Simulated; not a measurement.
## Cu(110) / 4.5 Å vacuum / Cu(110): how long must the leads be?

A convergence test of lead length for Cu(110) / 4.5 Å vacuum / Cu(110).

Program: an electronic-structure code. Level of theory: plane-wave DFT, PBE, PAW files; density and current solved under bias between two reservoirs (Landauer), atoms on ideal sites. Results are calculated unless marked as measured.

### 1. Starting point

The cell holds 26 atoms: 26 Cu. Its edges and angles: a = 2.556 Å, b = 3.615 Å, c = 49.174 Å, α = 90.0°, β = 90.0°, γ = 90.0°. It derives from Cu. Regions: left lead, 13 atoms (13 Cu); right lead, 13 atoms (13 Cu). Vacuum lies along c.

### 2. Leads of 15.3 Å

The density is solved on a 8×5 mesh with one point along the slab's normal, since vacuum closes the cell; the transmission takes a finer 16×12 mesh, because tunnelling weighs small parts of the zone. The current is taken at 300 K, and the energy step of 0.036 eV resolves that Fermi function; the density is filled with the wider smearing of 0.1 eV, which the coarser mesh needs. The outer part of each lead acts as a reservoir. Here each lead spans 15.3 Å between its outer planes; longer leads screen the junction better and cost more bands and plane waves.

Contents of input.yaml:

```yaml
crystal:
  lattice:
    - [2.5561627297, 0.0, 0.0]
    - [0.0, 3.61496, 0.0]
    - [0.0, 0.0, 49.1739527566]
  atoms:
    - { symbol: Cu, position: [0.0, 0.0, 0.142351786] }
    - { symbol: Cu, position: [0.5, 0.5, 0.1683428096] }
    - { symbol: Cu, position: [0.0, 0.0, 0.1943338331] }
    - { symbol: Cu, position: [0.5, 0.5, 0.2203248567] }
    - { symbol: Cu, position: [0.0, 0.0, 0.2463158803] }
    - { symbol: Cu, position: [0.5, 0.5, 0.2723069038] }
    - { symbol: Cu, position: [0.0, 0.0, 0.2982979274] }
    - { symbol: Cu, position: [0.5, 0.5, 0.324288951] }
    - { symbol: Cu, position: [0.0, 0.0, 0.3502799745] }
    - { symbol: Cu, position: [0.5, 0.5, 0.3762709981] }
    - { symbol: Cu, position: [0.0, 0.0, 0.4022620217] }
    - { symbol: Cu, position: [0.5, 0.5, 0.4282530452] }
    - { symbol: Cu, position: [0.0, 0.0, 0.4542440688] }
    - { symbol: Cu, position: [0.0, 0.0, 0.5457559312] }
    - { symbol: Cu, position: [0.5, 0.5, 0.5717469548] }
    - { symbol: Cu, position: [0.0, 0.0, 0.5977379783] }
    - { symbol: Cu, position: [0.5, 0.5, 0.6237290019] }
    - { symbol: Cu, position: [0.0, 0.0, 0.6497200255] }
    - { symbol: Cu, position: [0.5, 0.5, 0.675711049] }
    - { symbol: Cu, position: [0.0, 0.0, 0.7017020726] }
    - { symbol: Cu, position: [0.5, 0.5, 0.7276930962] }
    - { symbol: Cu, position: [0.0, 0.0, 0.7536841197] }
    - { symbol: Cu, position: [0.5, 0.5, 0.7796751433] }
    - { symbol: Cu, position: [0.0, 0.0, 0.8056661669] }
    - { symbol: Cu, position: [0.5, 0.5, 0.8316571904] }
    - { symbol: Cu, position: [0.0, 0.0, 0.857648214] }
kpoints:
  mp_grid: { grid: [8, 5, 1] }
hamiltonian:
  xc: pbe
scf:
  occupations: { method: fermi_dirac, width: 0.1 }
  max_iter: 80
output:
  current_voltage:
    leads: [[5, 7], [18, 20]]
    bias: [0.5]
    kmesh: [16, 12]
    de: 0.036
    electrode_ends: [12, 13]
  write_potential: true
  write_density: true
  volumetric_format: npy
```

Run with:

```
dft run input.yaml --threads 4 --pin off --max-ram 15360MiB --backend cpu --events-out ev --progress --plain --runs-dir out
```

Numbers of over 12 decimals in the logs are rounded to 6 here.

The log of the run:

```text
Engine: dft, aarch64-unknown-linux-gnu
Pseudopotentials: kind: paw
Pseudopotential: Cu, paw, valence charge 19, recommended cutoff 420 eV (normal), Cu.paw
Functional definition: PBE
  parameter kappa = 0.804
  parameter beta = 0.066725
  exchange = pbe_x(kappa = kappa, mu = beta*pi^2/3)
  correlation = pbe_c(beta = beta)
Crystal: 26 atoms, lattice volume = 454.388 Å³
Basis set: ecut = 420 eV, 8929 PW (Γ)
Bands: 297, of which v1, the nominal top of the filled ones, is band 247 counted from 1 (246 counted from 0)
Symmetry: 8 space group operations
Space group: Pmmm (ITA 47), of the structure as read, at distance tolerance 7.7e-5 Å
k-points: 15 of 40
Non-local potential: Cu, projectors of the file, l = 0: 3, l = 1: 2, l = 2: 3, l = 3: 1
PAW form: soft (Blöchl's): semilocal exchange-correlation on the pseudo side does not see the compensation charge
PAW one-centre angular grid: Cu, 590 points (default); XC on 64 Gauss nodes
Initial density: superposition of atomic densities (neutral atoms: chi_scale 0, normalization atom), corrected by the library's trained network
Initial wavefunctions: pseudopotential atomic-orbital guess
Functional: x = pbe(κ = 0.804, μ = 0.219515), c = pbe(β = 0.066725)
SCF iter   1: F=—  HF=-172250.854922 eV  |F-HF|=—  |Δ(HF+E_count)|=         —  Δρ=2.78e-3  dr2=6.19e-1  ethr=1.77e-3  ⟨swp⟩=6.0  Hψ=16515  notcnv=0  defer=168
preconditioner: auto → LDOS  [metal: Δε(μ)=0.010 eV  Ē_g=9.147 eV  σ=0.100 eV  W_gap=0.03  n_scr=146 (ndim 8)  ℏωp=29.5 eV  f_vac=0.299  D(μ)=8.89/eV (n_scr^D=50)  β→1.0]
SCF iter   2: F=—  HF=-172250.849449 eV  |F-HF|=—  |Δ(HF+E_count)|=   5.47e-3  Δρ=3.29e-3  dr2=3.64e-2  ethr=1.25e-4  ⟨swp⟩=1.7  Hψ=5641  notcnv=0  defer=399
SCF iter   3: F=—  HF=-172250.845824 eV  |F-HF|=—  |Δ(HF+E_count)|=   3.62e-3  Δρ=1.68e-3  dr2=8.75e-3  ethr=7.38e-6  ⟨swp⟩=2.1  Hψ=6069  notcnv=0  defer=399
SCF iter   4: F=—  HF=-172250.844729 eV  |F-HF|=—  |Δ(HF+E_count)|=   1.10e-3  Δρ=4.44e-4  dr2=8.21e-4  ethr=1.77e-6  ⟨swp⟩=2.1  Hψ=6313  notcnv=0  defer=399
SCF iter   5: F=—  HF=-172250.844725 eV  |F-HF|=—  |Δ(HF+E_count)|=   4.22e-6  Δρ=2.20e-4  dr2=1.82e-4  ethr=1.66e-7  ⟨swp⟩=2.9  Hψ=7107  notcnv=0  defer=399
SCF iter   6: F=—  HF=-172250.844742 eV  |F-HF|=—  |Δ(HF+E_count)|=   1.69e-5  Δρ=7.11e-5  dr2=3.59e-5  ethr=3.69e-8  ⟨swp⟩=2.3  Hψ=6263  notcnv=0  defer=399
SCF iter   7: F=—  HF=-172250.844315 eV  |F-HF|=—  |Δ(HF+E_count)|=   4.27e-4  Δρ=5.58e-5  dr2=1.31e-5  ethr=7.26e-9  ⟨swp⟩=2.4  Hψ=6606  notcnv=0  defer=392
SCF iter   8: F=—  HF=-172250.844313 eV  |F-HF|=—  |Δ(HF+E_count)|=   1.95e-6  Δρ=2.11e-5  dr2=2.21e-6  ethr=2.65e-9  ⟨swp⟩=2.3  Hψ=6092  notcnv=0  defer=392
SCF iter   9: F=—  HF=-172250.844314 eV  |F-HF|=—  |Δ(HF+E_count)|=   1.08e-6  Δρ=8.00e-6  dr2=2.52e-7  ethr=4.48e-10  ⟨swp⟩=2.5  Hψ=6639  notcnv=0  defer=392
SCF iter  10: F=-172250.844314 eV  HF=-172250.844314 eV  |F-HF|=6.52e-8  |Δ(HF+E_count)|=   3.26e-7  Δρ=3.49e-6  dr2=5.39e-8  ethr=2.02e-11  ⟨swp⟩=14.3  Hψ=25806  notcnv=0
SCF 1 converged in 10 iterations: F = -172250.844314 eV  dr2 = 5.39e-8
  greatest PAW one-centre occupation: 1.000 electrons in one spin orbital (limit 2), on the Cu atom at site 13 (counted from 0), in its partial waves of l = 0
bias +0 V, iteration  1: dr2 1.59e-1 eV, mean Fermi level 9.9742 eV
bias +0 V, iteration  2: dr2 1.28e-2 eV, mean Fermi level 9.9633 eV
bias +0 V, iteration  3: dr2 7.45e-4 eV, mean Fermi level 9.9711 eV
bias +0 V, iteration  4: dr2 1.69e-4 eV, mean Fermi level 9.9693 eV
bias +0 V, iteration  5: dr2 3.45e-5 eV, mean Fermi level 9.9703 eV
bias +0 V, iteration  6: dr2 5.90e-6 eV, mean Fermi level 9.9702 eV
bias +0 V, iteration  7: dr2 1.49e-6 eV, mean Fermi level 9.9702 eV
bias +0 V, iteration  8: dr2 3.00e-7 eV, mean Fermi level 9.9701 eV
bias +0 V, iteration  9: dr2 1.01e-7 eV, mean Fermi level 9.9701 eV
bias +0 V, iteration 10: dr2 4.54e-9 eV, mean Fermi level 9.9701 eV
bias +0.5 V, iteration  1: dr2 7.03e1 eV, mean Fermi level 9.9685 eV
bias +0.5 V, iteration  2: dr2 2.35e1 eV, mean Fermi level 9.9664 eV
bias +0.5 V, iteration  3: dr2 4.72e-2 eV, mean Fermi level 9.9714 eV
bias +0.5 V, iteration  4: dr2 2.56e-3 eV, mean Fermi level 9.9691 eV
bias +0.5 V, iteration  5: dr2 5.00e-4 eV, mean Fermi level 9.9699 eV
bias +0.5 V, iteration  6: dr2 2.03e-4 eV, mean Fermi level 9.9692 eV
bias +0.5 V, iteration  7: dr2 5.11e-6 eV, mean Fermi level 9.9695 eV
bias +0.5 V, iteration  8: dr2 4.17e-6 eV, mean Fermi level 9.9695 eV
bias +0.5 V, iteration  9: dr2 3.56e-7 eV, mean Fermi level 9.9696 eV
bias +0.5 V, iteration 10: dr2 1.96e-7 eV, mean Fermi level 9.9696 eV
bias +0.5 V, iteration 11: dr2 4.69e-8 eV, mean Fermi level 9.9696 eV
transmission: 158 of 1575 steps passed
transmission: 316 of 1575 steps passed
[...]
transmission: 1575 of 1575 steps passed
WARN: The output density's exchange-correlation potential varies sharply where the density is thin. Do not read a vacuum level from v_tot or v_xc, or from such a field of the output density. On a cell that repeats whose density bears no net charge and no dipole along the vacuum's axis use v_es (v_loc + v_h of the components); under efield.dipole_correction with no amplitude use v_es + v_field, which holds any externa [...]
SCF converged after 10 iterations
Free energy (F): -172250.844314 eV
Harris-Foulkes:  -172250.844314 eV  (|F-HF|=6.52e-8)
Internal energy: -172250.552549 eV  (E = F + TS)
E sigma→0 (E₀):  -172250.698432 eV
Entropy (-TS):   -0.291765 eV (-11.222 meV/atom)
Fermi energy:    9.975634 eV
--- Per-component energies (eV) ---
  E_band       = -12661.517405
  E_kinetic    = 7793.255957
  E_local      = -1172630.280495  (includes V_loc(G=0)·N_el)
  E_nonlocal   = 10156.812700
  E_hartree    = 578397.836969
  E_xc         = -2319.135018
  E_vxc        = -2991.925128  (∫ρ·V_xc dr)
  E_paw        = -43254.863938  (= ΣΔE_a)
  E_vpaw       = -11785.078540  (= ΣTr[D̂ρ^β])
  E_aug_tail   = 0.007460  (compensation charges beyond the density's cutoff)
  E_ewald      = 449605.813816
  E_smearing   = -0.291765  (= −TS)
  E_closure    = 0.000000  (closes the sum)
  Σ components = -172250.844314   (vs F -172250.844314, Δ=0.00e0)
--- Band table (eV; the first three rows and the last of 15) ---
  k-point 0: bands = [... 243 lower, 8.5486, 8.5486, 8.6435, 9.0698, 9.2305, 9.9027, 10.1458, 11.0640, ... 46 higher]
  k-point 1: bands = [... 243 lower, 8.5070, 8.5070, 8.5931, 9.0839, 9.2354, 9.6764, 9.6805, 9.9950, ... 46 higher]
  k-point 2: bands = [... 243 lower, 8.4449, 8.4621, 8.4783, 8.4841, 8.4842, 8.4852, 8.4852, 8.8373, ... 46 higher]
  k-point 14: bands = [... 243 lower, 11.0066, 11.0948, 11.1003, 11.9741, 11.9973, 12.0933, 12.1024, 13.0025, ... 46 higher]
--- Current–voltage curve ---
  leads      : [5, 7] from 7.00 to 22.34 and [18, 20] from 26.84 to 42.17 Å, reservoirs outside 16.34 and 32.84
  electrodes : end at 22.34 and 26.84 Å
  density    : 311 bands, filled at a thermal energy of 1.000e-1 eV; current at 300 K
  bias (V)   current (A)   every other point   every other energy   edges, levels   drop (V)   electrons moved   misfit (meV)   iterations
        +0      0.0000e0            0.0000e0             0.0000e0        0.0000e0     +0.000            0.00e0           63.2   10
      +0.5     3.7755e-6           3.9327e-6            3.7776e-6      9.4279e-10     +0.477           1.01e-2           63.8   11
  At 0 V the conductance is 7.8013e-6 S, 8.4426e13 S/m².
```

The job ended after 11 min (4 threads of Arm Neoverse V2, shared host; peak memory 4.6 GiB).

The run finished; it serves as a test, and its numbers are not taken as the result.

### 3. Leads of 23.0 Å

Here each lead spans 23 Å between its outer planes; longer leads screen the junction better and cost more bands and plane waves.

System of this step: Cu(110) / 4.5 Å vacuum / Cu(110). The cell holds 38 atoms: 38 Cu. Cell: a = 2.556 Å, b = 3.615 Å, c = 64.511 Å, α = 90.0°, β = 90.0°, γ = 90.0°. It derives from Cu. Regions: left lead, 19 atoms (19 Cu); right lead, 19 atoms (19 Cu). Vacuum lies along c.

Contents of input.yaml:

```yaml
crystal:
  lattice:
    - [2.5561627297, 0.0, 0.0]
    - [0.0, 3.61496, 0.0]
    - [0.0, 0.0, 64.5109291349]
  atoms:
    - { symbol: Cu, position: [0.0, 0.0, 0.1085087456] }
    - { symbol: Cu, position: [0.5, 0.5, 0.1283206036] }
    - { symbol: Cu, position: [0.0, 0.0, 0.1481324616] }
    - { symbol: Cu, position: [0.5, 0.5, 0.1679443195] }
    - { symbol: Cu, position: [0.0, 0.0, 0.1877561775] }
    - { symbol: Cu, position: [0.5, 0.5, 0.2075680354] }
    - { symbol: Cu, position: [0.0, 0.0, 0.2273798934] }
    - { symbol: Cu, position: [0.5, 0.5, 0.2471917513] }
    - { symbol: Cu, position: [0.0, 0.0, 0.2670036093] }
    - { symbol: Cu, position: [0.5, 0.5, 0.2868154673] }
    - { symbol: Cu, position: [0.0, 0.0, 0.3066273252] }
    - { symbol: Cu, position: [0.5, 0.5, 0.3264391832] }
    - { symbol: Cu, position: [0.0, 0.0, 0.3462510411] }
    - { symbol: Cu, position: [0.5, 0.5, 0.3660628991] }
    - { symbol: Cu, position: [0.0, 0.0, 0.3858747571] }
    - { symbol: Cu, position: [0.5, 0.5, 0.405686615] }
    - { symbol: Cu, position: [0.0, 0.0, 0.425498473] }
    - { symbol: Cu, position: [0.5, 0.5, 0.4453103309] }
    - { symbol: Cu, position: [0.0, 0.0, 0.4651221889] }
    - { symbol: Cu, position: [0.0, 0.0, 0.5348778111] }
    - { symbol: Cu, position: [0.5, 0.5, 0.5546896691] }
    - { symbol: Cu, position: [0.0, 0.0, 0.574501527] }
    - { symbol: Cu, position: [0.5, 0.5, 0.594313385] }
    - { symbol: Cu, position: [0.0, 0.0, 0.6141252429] }
    - { symbol: Cu, position: [0.5, 0.5, 0.6339371009] }
    - { symbol: Cu, position: [0.0, 0.0, 0.6537489589] }
    - { symbol: Cu, position: [0.5, 0.5, 0.6735608168] }
    - { symbol: Cu, position: [0.0, 0.0, 0.6933726748] }
    - { symbol: Cu, position: [0.5, 0.5, 0.7131845327] }
    - { symbol: Cu, position: [0.0, 0.0, 0.7329963907] }
    - { symbol: Cu, position: [0.5, 0.5, 0.7528082487] }
    - { symbol: Cu, position: [0.0, 0.0, 0.7726201066] }
    - { symbol: Cu, position: [0.5, 0.5, 0.7924319646] }
    - { symbol: Cu, position: [0.0, 0.0, 0.8122438225] }
    - { symbol: Cu, position: [0.5, 0.5, 0.8320556805] }
    - { symbol: Cu, position: [0.0, 0.0, 0.8518675384] }
    - { symbol: Cu, position: [0.5, 0.5, 0.8716793964] }
    - { symbol: Cu, position: [0.0, 0.0, 0.8914912544] }
kpoints:
  mp_grid: { grid: [8, 5, 1] }
hamiltonian:
  xc: pbe
scf:
  occupations: { method: fermi_dirac, width: 0.1 }
  max_iter: 80
output:
  current_voltage:
    leads: [[8, 10], [27, 29]]
    bias: [0.5]
    kmesh: [16, 12]
    de: 0.036
    electrode_ends: [18, 19]
  write_potential: true
  write_density: true
  volumetric_format: npy
```

The log of the run:

```text
[...]
Crystal: 38 atoms, lattice volume = 596.108 Å³
Basis set: ecut = 420 eV, 11707 PW (Γ)
Bands: 434, of which v1, the nominal top of the filled ones, is band 361 counted from 1 (360 counted from 0)
Symmetry: 8 space group operations
[...]
k-points: 15 of 40
[...]
SCF iter   1: F=—  HF=-251752.908187 eV  |F-HF|=—  |Δ(HF+E_count)|=         —  Δρ=2.77e-3  dr2=1.85e0  ethr=1.77e-3  ⟨swp⟩=6.0  Hψ=24061  notcnv=0  defer=317
[...]
SCF iter  10: F=-251752.888462 eV  HF=-251752.888462 eV  |F-HF|=3.06e-7  |Δ(HF+E_count)|=   1.83e-7  Δρ=4.38e-6  dr2=9.64e-8  ethr=1.39e-11  ⟨swp⟩=14.9  Hψ=32845  notcnv=0
SCF 1 converged in 10 iterations: F = -251752.888462 eV  dr2 = 9.64e-8
[...]
bias +0 V, iteration  1: dr2 6.82e-2 eV, mean Fermi level 11.5759 eV
bias +0 V, iteration  2: dr2 4.74e-3 eV, mean Fermi level 11.5738 eV
bias +0 V, iteration  3: dr2 1.95e-3 eV, mean Fermi level 11.5775 eV
bias +0 V, iteration  4: dr2 2.21e-4 eV, mean Fermi level 11.5768 eV
bias +0 V, iteration  5: dr2 3.40e-5 eV, mean Fermi level 11.5771 eV
bias +0 V, iteration  6: dr2 1.43e-6 eV, mean Fermi level 11.5770 eV
bias +0 V, iteration  7: dr2 6.43e-7 eV, mean Fermi level 11.5771 eV
bias +0 V, iteration  8: dr2 1.24e-7 eV, mean Fermi level 11.5771 eV
bias +0 V, iteration  9: dr2 3.72e-8 eV, mean Fermi level 11.5771 eV
bias +0.5 V, iteration  1: dr2 1.91e2 eV, mean Fermi level 11.5898 eV
bias +0.5 V, iteration  2: dr2 6.53e1 eV, mean Fermi level 11.5768 eV
bias +0.5 V, iteration  3: dr2 4.18e-1 eV, mean Fermi level 11.5849 eV
bias +0.5 V, iteration  4: dr2 2.37e-2 eV, mean Fermi level 11.5757 eV
bias +0.5 V, iteration  5: dr2 4.55e-4 eV, mean Fermi level 11.5760 eV
bias +0.5 V, iteration  6: dr2 1.92e-4 eV, mean Fermi level 11.5763 eV
bias +0.5 V, iteration  7: dr2 4.20e-5 eV, mean Fermi level 11.5760 eV
bias +0.5 V, iteration  8: dr2 6.71e-6 eV, mean Fermi level 11.5760 eV
bias +0.5 V, iteration  9: dr2 6.54e-7 eV, mean Fermi level 11.5760 eV
bias +0.5 V, iteration 10: dr2 5.74e-8 eV, mean Fermi level 11.5760 eV
transmission: 198 of 1953 steps passed
transmission: 392 of 1953 steps passed
[...]
transmission: 1953 of 1953 steps passed
[...]
SCF converged after 10 iterations
Free energy (F): -251752.888462 eV
[...]
Internal energy: -251752.438088 eV  (E = F + TS)
E sigma→0 (E₀):  -251752.663275 eV
Entropy (-TS):   -0.450374 eV (-11.852 meV/atom)
Fermi energy:    11.571005 eV
[...]
--- Band table (eV; the first three rows and the last of 15) ---
  k-point 0: bands = [... 357 lower, 10.1642, 10.3859, 10.4795, 10.8385, 10.9613, 11.4481, 11.6143, 12.2443, ... 69 higher]
  k-point 1: bands = [... 357 lower, 10.1244, 10.3382, 10.4177, 10.8285, 10.9450, 11.1452, 11.1463, 11.4934, ... 69 higher]
  k-point 2: bands = [... 357 lower, 10.0642, 10.1021, 10.1022, 10.1031, 10.1031, 10.1106, 10.1200, 10.1688, ... 69 higher]
  k-point 14: bands = [... 357 lower, 12.5638, 13.1639, 13.1775, 13.2431, 13.2481, 13.8711, 13.8892, 13.9546, ... 69 higher]
--- Current–voltage curve ---
[...]
electrodes : end at 30.01 and 34.51 Å
  density    : 440 bands, filled at a thermal energy of 1.000e-1 eV; current at 300 K
[...]
+0.5     4.0081e-6           4.1629e-6            4.0095e-6       1.0698e-9     +0.477           1.01e-2           53.2   10
  At 0 V the conductance is 8.1220e-6 S, 8.7897e13 S/m².
```

Run time: 20 min. Hardware: 4 threads; peak memory 8 GiB; 77 min of CPU time.

This step gave:

| Item | Value |
| --- | --- |
| free energy | -251752.8885 eV |
| energy at zero smearing | -251752.6633 eV |
| Fermi energy | 11.57 eV |
| conductance at 0 V | 8.79e13 S/m² |
| conductance at 0 V per cell | 0.1048 G₀ |
| current at 0.5 V | 4.01e-6 A |
| voltage drop at 0.5 V | 0.4769 V |
| cell area | 9.240 Å² |
| I/V at the lowest positive bias, per cell | 0.1035 G₀ |

Cell area 9.240 Å². Current through one cell, I against bias:

```csv
bias (V),"current through one cell, I (μA)"
0.000,0
0.500,4.01
```

Curves for up to five of the biases; the window between the two Fermi levels is ±V/2. Table of transmission per spin, zone mean by energy, zero at the mean Fermi level; read off at these points:

```csv
energy (eV),0 V,0.5 V
-0.540,-,0.0713
-0.504,-,0.0792
-0.468,-,0.0848
-0.432,-,0.0823
-0.396,-,0.0847
-0.360,-,0.0893
-0.324,-,0.0906
-0.288,0.0786,0.0901
-0.252,0.0922,0.0925
-0.216,0.0958,0.0875
-0.180,0.0879,0.115
-0.144,0.0927,0.0996
-0.108,0.100,0.101
-0.072,0.0993,0.0913
-0.036,0.102,0.0936
0.000,0.105,0.106
0.036,0.106,0.107
0.072,0.113,0.103
0.108,0.114,0.107
0.144,0.112,0.123
0.180,0.119,0.126
0.216,0.121,0.118
0.252,0.124,0.118
0.288,0.124,0.130
0.324,-,0.131
0.360,-,0.135
0.396,-,0.124
0.432,-,0.133
0.468,-,0.137
0.504,-,0.142
0.540,-,0.129
```

Table of open channels of the leads at 0 V, zone mean by energy, zero at the Fermi level:

```csv
energy (eV),channels left,channels right
-0.288,1.34,1.34
-0.252,1.37,1.37
-0.216,1.37,1.37
-0.180,1.34,1.34
-0.144,1.38,1.38
-0.108,1.40,1.40
-0.072,1.36,1.36
-0.036,1.35,1.35
0.000,1.36,1.36
0.036,1.34,1.34
0.072,1.36,1.36
0.108,1.36,1.36
0.144,1.38,1.38
0.180,1.38,1.38
0.216,1.36,1.36
0.252,1.36,1.36
0.288,1.38,1.38
```

Hartree potential energy less that at 0 V, planar mean, 0.5 V against z:

```csv
z (Å),"Hartree potential energy less that at 0 V, planar mean, 0.5 V (eV)"
0,-0.001
2,0.0886
4,0.177
6,0.245
8,0.248
10,0.247
12,0.245
14,0.242
16,0.241
18,0.238
20,0.238
22,0.237
24,0.237
26,0.240
28,0.239
30,0.238
32,0.0549
34,-0.223
36,-0.233
38,-0.236
40,-0.239
42,-0.240
44,-0.239
46,-0.240
48,-0.242
50,-0.245
52,-0.246
54,-0.248
56,-0.249
58,-0.250
60,-0.201
62,-0.113
64,-0.0238
```

The biased cycles converged, and the potential of a lead differs from one period to the next by at most 53 meV, more than the few hundredths of an eV wanted.

[end of part 1 of 2]

[Logs are printed without paths, hosts, clocks, repeated set-up lines and the standing remarks that a program may print on its own settings, such as how far it seeks lower states.]

[Hosts, paths, dates, database ids (printed as entryN), source tags and the programs' standing remarks are cut or masked in the printed files.]
